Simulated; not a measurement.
# Stack of 1T-ZrO2 under honeycomb GeC, upper layer turned by 180° in a perpendicular field, part 2 of 2

Aim: how the stack of 1T-ZrO2 under honeycomb GeC, upper layer turned by 180° screens a field along its normal, and what the field does to its bands. A positive field points along +c.

Plane-wave DFT, LDA, built-in PAW (the session's first sound run).

So far, gap along the path (eV): step 3 (single point, field 0) 1.29; step 5 (field -0.03 V/Å) 1.31; step 6 (field 0.15 V/Å) 1.15; step 7 (field 0.25 V/Å) 1.06; step 8 (field -0.25 V/Å) 1.49.

## (10) With spin-orbit coupling, k-mesh 12×12×1 (continued)

Electronic bands along the path, in eV, zero at the Fermi level of the run, which the smearing sets inside the gap:

```csv
point,band 39,band 40,band 41,band 42,band 43,band 44,band 45,band 46
Γ,-1.77,-1.77,-1.71,-1.71,1.00,1.00,1.01,1.01
halfway,-3.24,-3.24,-2.94,-2.94,1.14,1.14,2.08,2.08
M,-3.83,-3.83,-1.45,-1.45,0.98,0.98,1.69,1.69
halfway,-4.14,-4.14,-1.18,-1.17,0.97,0.97,1.74,1.74
K,-4.20,-4.20,-0.71,-0.70,0.71,0.71,1.68,1.68
halfway,-3.74,-3.72,-2.96,-2.96,1.54,1.54,1.76,1.76
Γ,-1.77,-1.77,-1.71,-1.71,1.00,1.00,1.01,1.01
```

The gap is 1.41 eV, with the valence edge 4.86 eV and the conduction edge 3.45 eV under the upper vacuum level.

## (11) With spin-orbit coupling, k-mesh 12×12×1, field 0.3 V/Å

The same in a field along the normal.

input.yaml

```yaml
crystal:
  lattice:
    - [3.2111184395, 0.0, 0.0]
    - [-1.6055592197, 2.7809101431, 0.0]
    - [0.0, 0.0, 23.0580813798]
  atoms:
    - { symbol: O, position: [0.6666666667, 0.3333333333, 0.3903186849] }
    - { symbol: Zr, position: [0.0, 0.0, 0.4317830099] }
    - { symbol: O, position: [0.3333333333, 0.6666666667, 0.4732537767] }
    - { symbol: C, position: [0.6666666667, 0.3333333333, 0.6096813151] }
    - { symbol: Ge, position: [0.0, 0.0, 0.6093236432] }
kpoints:
  mp_grid: { grid: [12, 12, 1] }
  band_path: { path: [[0, 0, 0], [0.12, 0, 0]], npoints: 24 }
hamiltonian:
  xc: pbe
  pseudopotentials: { kind: paw_fr }
magnetization:
  noncollinear: true
  spin_orbit: true
scf:
  occupations: { method: fermi_dirac, width: 0.02585 }
  convergence: { dr2_threshold: 1.0e-09 }
efield:
  axis: 3
  dipole_correction: true
  ramp_position: 0.97
  ramp_width: 0.06
  amplitude: 0.3
output:
  write_potential: true
  write_density: true
  volumetric_format: npy
```

On the command line:

```bash
dft run input.yaml --threads 4 --pin off --max-ram 6144MiB --backend cpu --events-out ev --progress --plain --runs-dir out
```

Wall time 40 s (4 threads of Arm Neoverse V1, shared host); peak memory 1.4 GiB; 2.6 min of CPU time.

Numbers from this step:

| Property | Result |
| --- | --- |
| gap on the k-mesh | 1.130 eV |
| dipole along the normal | 0.08509 e·Å |
| gap along the path | 2.362 eV |
| smallest direct gap along the path | 2.362 eV |
| gap, the smaller of path and mesh | 1.130 eV |

The dipole is 0.0851 e·Å, and the gap 1.130 eV.

## (12) Spin splitting near the zone centre

This step: plane-wave DFT, PBE, fully relativistic PAW with spin-orbit coupling; spin splitting near the zone centre.

Levels that meet at the zone centre are followed outwards; a split that grows in proportion to k gives the Rashba parameter as ΔE/2k.

This step gave:

| Item | Value |
| --- | --- |
| largest split over 2k that stays linear in k | 0 eV Å |

Groups of levels that meet at the zone centre and whose split, tested at two k, grows in proportion to k or stays under 1 meV; groups that fail this test are left out. Spin splitting, by row:

```csv
level at the first point (eV from the Fermi level),states,split at k = 0.034 1/A (eV),split over 2k (eV Å)
-1.632,2,1.00e-4,0
-1.569,2,0,0
0.7932,2,1.00e-4,0
0.8011,2,0,0
2.023,2,0,0
2.482,2,2.00e-4,0
```

## (13) Varying the input

This step: plane-wave DFT, LDA, built-in PAW.

A run with a changed input: it repeats the earlier run at 0.03 V/Å with efield.dipole_correction from true to false and efield.amplitude from 0.03 to 0.2.

input.yaml, the sections that differ from step 11:

```yaml
kpoints:
  mp_grid: { grid: [18, 18, 1] }
  band_path:
    path: [[0, 0, 0], [0.5, 0, 0], [0.33333333, 0.33333333, 0], [0, 0, 0]]
    npoints: 16
hamiltonian:
  xc: lda
scf:
  occupations: { method: fermi_dirac, width: 0.02585 }
  convergence: { dr2_threshold: 1.0e-10 }
efield:
  axis: 3
  dipole_correction: false
  ramp_position: 0.97
  ramp_width: 0.06
  amplitude: 0.2
# crystal, output: as in step 11
# magnetization: removed
```

The job ended after 11 s (4 threads; peak memory 0.59 GiB; 43 s of CPU time).

```csv
quantity,this run,earlier run,difference
dipole along the normal (e·Å),0.07954,0.01082,0.069
gap along the path (eV),1.044,1.262,-0.22
smallest direct gap along the path (eV),1.044,1.262,-0.22
gap on the k-mesh (eV),1.044,1.262,-0.22
```

The applied field differs, and the slope found earlier predicts a dipole of 0.0593 e·Å; this run gives 0.0795 e·Å, 0.020 e·Å more.

With the dipole correction off, the periodic images add a field of their own to the typed one.

Besides the dipole, what moves beyond 0.01 in its unit (for the dipole 0.5 % and 5e-5 e·Å): gap along the path (-0.218 eV), smallest direct gap along the path (-0.218 eV) and gap on the k-mesh (-0.218 eV).

These numbers are not those of the isolated slab.

## (14) The same run with other settings

Another changed input: it repeats the earlier run at 0.03 V/Å with efield.ramp_width from 0.06 to 0.15 and efield.dipole_correction from true to false.

Edit input.yaml of step 13 so:

```diff
@@ -25,4 +25,4 @@
   ramp_position: 0.97
-  ramp_width: 0.06
-  amplitude: 0.2
+  ramp_width: 0.15
+  amplitude: 0.03
 output:
```

Run time: 10 s. Hardware: 4 threads; peak memory 0.59 GiB; 40 s of CPU time.

```csv
quantity,this run,earlier run,difference
dipole along the normal (e·Å),0.01444,0.01082,0.0036
gap along the path (eV),1.251,1.262,-0.011
smallest direct gap along the path (eV),1.251,1.262,-0.011
gap on the k-mesh (eV),1.251,1.262,-0.011
```

With the dipole correction off, the periodic images add a field of their own to the typed one.

What moves beyond 0.01 in its unit (for the dipole 0.5 % and 5e-5 e·Å): dipole along the normal (+0.00362 e·Å), gap on the k-mesh (-0.0112 eV), gap along the path (-0.0112 eV) and smallest direct gap along the path (-0.0112 eV).

These numbers are not those of the isolated slab.

## (15) What came out

- gap without field: 1.29 eV
- ionisation energy, upper face: 5.15 eV
- electron affinity, upper face: 3.86 eV
- step between the vacuum levels: -0.0459 eV
- equivalent conductor thickness, atoms held: 5.78 Å
- largest split over 2k that stays linear in k at 0.3 V/Å: 0 eV Å

**Reading.** The induced dipole equals that of a perfect conductor 5.78 Å thick, while the outer atoms lie 5.06 Å apart; an out-of-plane ε follows only once a thickness t is chosen, by 1 − 1/ε = 5.78 Å / t. The two faces differ: the vacuum level above lies 0.05 eV lower than the one below. The gap goes from 1.29 eV to 1.49 eV at -0.25 V/Å. With the field reversed the gap is 1.06 eV at 0.25 V/Å. Semilocal functionals give gaps that are too small, and excitons are not included. The field series itself is without spin-orbit coupling.

[Logs are printed without paths, hosts, clocks, repeated set-up lines and the standing remarks that a program may print on its own settings, such as how far it seeks lower states.]

[Hosts, paths, dates, database ids (printed as entryN), source tags and the programs' standing remarks are cut or masked in the printed files.]

[Maps of the electrostatic potential energy from the program leave out the sawtooth potential of an applied field or a dipole correction, so their vacuum need not be flat; planar profiles and work functions include it.]
